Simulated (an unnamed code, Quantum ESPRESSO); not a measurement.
# KCuBr2 (invented, CuAu-ordered zincblende type): band edges in two programs, part 2 of 4

Wanted: the same band-edge quantities of KCuBr2 (invented, CuAu-ordered zincblende type) from two programs at one cell.

Quantum ESPRESSO 7.5 and the unnamed code; DFT PBEsol, scalar-relativistic, plane waves, GBRV ultrasoft pseudopotentials (the session's first sound run).

So far, gap on the ground-state mesh (eV): step 2 (ground state, Quantum ESPRESSO) 1.26.

### Step 3. Bands over the whole zone, Quantum ESPRESSO

A mesh of 14×14×10 points at fixed density shows where the extrema lie and feeds the interpolation.

Contents of nscf.in:

```
 &control
  verbosity = 'high'
    calculation='nscf',
    prefix='x',
    outdir='./tmp',
    pseudo_dir='./pseudo',
 /
 &system
  nbnd = 31
    ibrav=0,
    nat=4,
    ntyp=3,
    ecutwfc=45.0,
    ecutrho=270.0,
    occupations='fixed',
 /
 &electrons
  diago_full_acc = .true.
  diago_thr_init = 1.0d-9
    conv_thr=1.0d-12,
    mixing_beta=0.7,
    electron_maxstep=100,
 /
ATOMIC_SPECIES
 K      39.0983  K.upf
 Cu     63.5460  Cu.upf
 Br     79.9040  Br.upf
CELL_PARAMETERS angstrom
     4.331006097    0.000000000    0.000000000
     0.000000000    4.331006097    0.000000000
     0.000000000    0.000000000    6.757714634
ATOMIC_POSITIONS crystal
 K      0.000000000   0.000000000   0.000000000
 Cu     0.500000000   0.500000000   0.500000000
 Br     0.000000000   0.500000000   0.326277765
 Br     0.500000000   0.000000000   0.673722235
K_POINTS automatic
 14 14 10 0 0 0
```

On the command line:

```
> OMP_NUM_THREADS=1 mpirun -n 4 pw.x -nk 4 -in nscf.in > nscf.out
```

Output:

```text
[banner, memory and clock lines left out]
Program PWSCF v.7.5

     Atomic positions and unit cell read from directory:
     ./tmp/x.save/

     Message from routine setup:
     using ibrav=0 with symmetry is DISCOURAGED, use correct ibrav instead

     G-vector sticks info

     bravais-lattice index     =            0
     lattice parameter (alat)  =       8.1844  a.u.
     unit-cell volume          =     855.4094 (a.u.)^3
     number of atoms/cell      =            4
     number of atomic types    =            3
     number of electrons       =        42.00
     number of Kohn-Sham states=           31
     kinetic-energy cutoff     =      45.0000  Ry
     charge density cutoff     =     270.0000  Ry
     Exchange-correlation= SLA  PW   PSX  PSC
                           (   1   4  10   8   0   0   0)

     celldm(1)=   8.184415  celldm(2)=   0.000000  celldm(3)=   0.000000
     celldm(4)=   0.000000  celldm(5)=   0.000000  celldm(6)=   0.000000

     crystal axes: (cart. coord. in units of alat)
               a(1) = (   1.000000   0.000000   0.000000 )
               a(2) = (   0.000000   1.000000   0.000000 )
               a(3) = (   0.000000   0.000000   1.560311 )

     reciprocal axes: (cart. coord. in units 2 pi/alat)
               b(1) = (  1.000000  0.000000  0.000000 )
               b(2) = (  0.000000  1.000000  0.000000 )
               b(3) = (  0.000000  0.000000  0.640898 )

     PseudoPot. # 1 for K  read from file:
     ./pseudo/K.upf
     Pseudo is Ultrasoft + core correction, Zval =  9.0
     Using radial grid of  841 points,  6 beta functions with:
                l(1) =   0
                l(2) =   0
                l(3) =   1
                l(4) =   1
                l(5) =   2
                l(6) =   2
     Q(r) pseudized with  6 coefficients,  rinner =    1.500   1.500   1.500
                                                       1.500   1.500

     PseudoPot. # 2 for Cu read from file:
     ./pseudo/Cu.upf
     Pseudo is Ultrasoft + core correction, Zval = 19.0
     Using radial grid of  867 points,  6 beta functions with:
                l(1) =   0
                l(2) =   0
                l(3) =   1
                l(4) =   1
                l(5) =   2
                l(6) =   2
     Q(r) pseudized with  8 coefficients,  rinner =    1.150   1.150   1.150
                                                       1.150   1.150

     PseudoPot. # 3 for Br read from file:
     ./pseudo/Br.upf
     Pseudo is Ultrasoft + core correction, Zval =  7.0
     Using radial grid of  879 points,  6 beta functions with:
                l(1) =   0
                l(2) =   0
                l(3) =   1
                l(4) =   1
                l(5) =   2
                l(6) =   2
     Q(r) pseudized with  8 coefficients,  rinner =    1.200   1.200   1.200
                                                       1.200   1.200

     atomic species   valence    mass     pseudopotential
     K                 9.00    39.09830     K ( 1.00)
     Cu               19.00    63.54600     Cu( 1.00)
     Br                7.00    79.90400     Br( 1.00)

      8 Sym. Ops. (no inversion) found

   Cartesian axes

     site n.     atom                  positions (alat units)
         1        K      tau(   1) = (   0.0000000   0.0000000   0.0000000  )
         2        Cu     tau(   2) = (   0.5000000   0.5000000   0.7801553  )
         3        Br     tau(   3) = (   0.0000000   0.5000000   0.5090946  )
         4        Br     tau(   4) = (   0.5000000   0.0000000   1.0512159  )

   Crystallographic axes

     site n.     atom                  positions (cryst. coord.)
         1        K      tau(   1) = (  0.0000000  0.0000000  0.0000000  )
         2        Cu     tau(   2) = (  0.5000000  0.5000000  0.5000000  )
         3        Br     tau(   3) = (  0.0000000  0.5000000  0.3262778  )
         4        Br     tau(   4) = (  0.5000000  0.0000000  0.6737222  )

     number of k points=   216
                       cart. coord. in units 2pi/alat
        k(    1) = (   0.0000000   0.0000000   0.0000000), wk =   0.0010204
        k(    2) = (   0.0000000   0.0000000   0.0640898), wk =   0.0020408
        k(    3) = (   0.0000000   0.0000000   0.1281796), wk =   0.0020408
        k(    4) = (   0.0000000   0.0000000   0.1922694), wk =   0.0020408
        k(    5) = (   0.0000000   0.0000000   0.2563592), wk =   0.0020408
        k(    6) = (   0.0000000   0.0000000  -0.3204490), wk =   0.0010204
        [...]

                       cryst. coord.
        k(    1) = (   0.0000000   0.0000000   0.0000000), wk =   0.0010204
        k(    2) = (   0.0000000   0.0000000   0.1000000), wk =   0.0020408
        k(    3) = (   0.0000000   0.0000000   0.2000000), wk =   0.0020408
        k(    4) = (   0.0000000   0.0000000   0.3000000), wk =   0.0020408
        k(    5) = (   0.0000000   0.0000000   0.4000000), wk =   0.0020408
        k(    6) = (   0.0000000   0.0000000  -0.5000000), wk =   0.0010204
        [...]

     Dense  grid:    64091 G-vectors     FFT dimensions: (  45,  45,  72)

     Smooth grid:    34939 G-vectors     FFT dimensions: (  36,  36,  60)

     The potential is recalculated from file :
     ./tmp/x.save/charge-density

     Starting wfcs are   29 randomized atomic wfcs +    2 random wfcs

     Band Structure Calculation
     Davidson diagonalization with overlap

     Computing kpt #:     1  of    54 on this pool

     Computing kpt #:     2  of    54 on this pool
     c_bands:  2 eigenvalues not converged

     Computing kpt #:     3  of    54 on this pool

     Computing kpt #:     4  of    54 on this pool

     Computing kpt #:     5  of    54 on this pool

     Computing kpt #:     6  of    54 on this pool

     Computing kpt #:     7  of    54 on this pool
     c_bands:  5 eigenvalues not converged

     Computing kpt #:     8  of    54 on this pool
     c_bands:  1 eigenvalues not converged

     Computing kpt #:     9  of    54 on this pool
     c_bands:  1 eigenvalues not converged

     Computing kpt #:    10  of    54 on this pool

     Computing kpt #:    11  of    54 on this pool

     Computing kpt #:    12  of    54 on this pool

     Computing kpt #:    13  of    54 on this pool
     c_bands:  1 eigenvalues not converged

     Computing kpt #:    14  of    54 on this pool
     c_bands:  1 eigenvalues not converged

     Computing kpt #:    15  of    54 on this pool

     Computing kpt #:    16  of    54 on this pool

[...]
c_bands:  1 eigenvalues not converged

[...]
c_bands:  1 eigenvalues not converged

[...]
c_bands:  1 eigenvalues not converged

[...]
c_bands:  1 eigenvalues not converged

[...]
Computing kpt #:    47  of    54 on this pool
     c_bands:  1 eigenvalues not converged

     Computing kpt #:    48  of    54 on this pool

     Computing kpt #:    49  of    54 on this pool
     c_bands:  2 eigenvalues not converged

     Computing kpt #:    50  of    54 on this pool
     c_bands:  1 eigenvalues not converged

     Computing kpt #:    51  of    54 on this pool

     Computing kpt #:    52  of    54 on this pool

     Computing kpt #:    53  of    54 on this pool

     Computing kpt #:    54  of    54 on this pool

     ethr =  1.00E-09,  avg # of iterations =105.6

     End of band structure calculation

          k = 0.0000 0.0000 0.0000 (  4411 PWs)   bands (ev):

  -106.4639 -64.0928 -64.0402 -64.0402 -26.2337 -11.3584 -11.1384  -9.8174
    -9.8174  -9.5500  -0.3546   0.0492   0.0492   0.5711   1.2599   1.2599
     2.8111   2.9634   3.7865   3.7865   3.8147   5.0803   7.0028   8.4919
     8.9342  10.5892  11.3132  11.3132  11.5763  11.6346  11.6346

          k = 0.0000 0.0000 0.0641 (  4395 PWs)   bands (ev):

  -106.4639 -64.0928 -64.0402 -64.0402 -26.2337 -11.3786 -11.1138  -9.8174
    -9.8174  -9.5546  -0.3422   0.0480   0.0480   0.5466   1.2604   1.2604
     2.8111   2.9616   3.7890   3.7890   3.7906   5.1728   7.0347   8.5129
     8.8492  10.5172  11.2018  11.2018  11.5800  11.7655  11.7661

          k = 0.0000 0.0000 0.1282 (  4363 PWs)   bands (ev):

  -106.4638 -64.0928 -64.0402 -64.0402 -26.2337 -11.4191 -11.0617  -9.8173
    -9.8173  -9.5668  -0.3064   0.0448   0.0448   0.4797   1.2619   1.2619
     2.8112   2.9572   3.7387   3.7958   3.7958   5.4204   7.1128   8.4700
     8.7515  10.2964  11.0330  11.0330  11.3832  11.5899  11.9942

          k = 0.0000 0.0000 0.1923 (  4371 PWs)   bands (ev):

  -106.4638 -64.0928 -64.0402 -64.0402 -26.2337 -11.4570 -11.0091  -9.8172
    -9.8172  -9.5826  -0.2530   0.0409   0.0409   0.3888   1.2637   1.2637
     2.8113   2.9517   3.6899   3.8041   3.8041   5.7665   7.1625   8.2624
     8.8541   9.9967  10.8922  10.8922  10.9005  11.6025  12.2328

     [... levels at further points cut ...]
          k =-0.5000-0.5000-0.3204 (  4328 PWs)   bands (ev):

  -106.4638 -64.0927 -64.0403 -64.0403 -26.2241 -11.1097 -11.1097  -9.7773
    -9.7773  -9.7739  -1.4012  -0.0688   0.0970   0.7222   0.7222   1.2208
     2.7830   2.7830   2.7838   3.1939   3.3439   8.1701   8.1701   8.3039
     9.5850  10.8223  10.8223  11.4899  11.5873  12.3423  13.0809

     highest occupied, lowest unoccupied level (ev):     3.8651    5.0803

     XML data file, pseudopotentials, collected wavefunctions
```

This step gave:

* gap on the band mesh: 1.215 eV

(Continued in part 3 of 4.)

[Launcher and loader lines and one remark on files are left out of these logs.]

[Logs are printed without paths, hosts, clocks, repeated set-up lines and the standing remarks that a program may print on its own settings, such as how far it seeks lower states.]

[Hosts, paths, dates, database ids (printed as entryN), source tags and the programs' standing remarks are cut or masked in the printed files.]
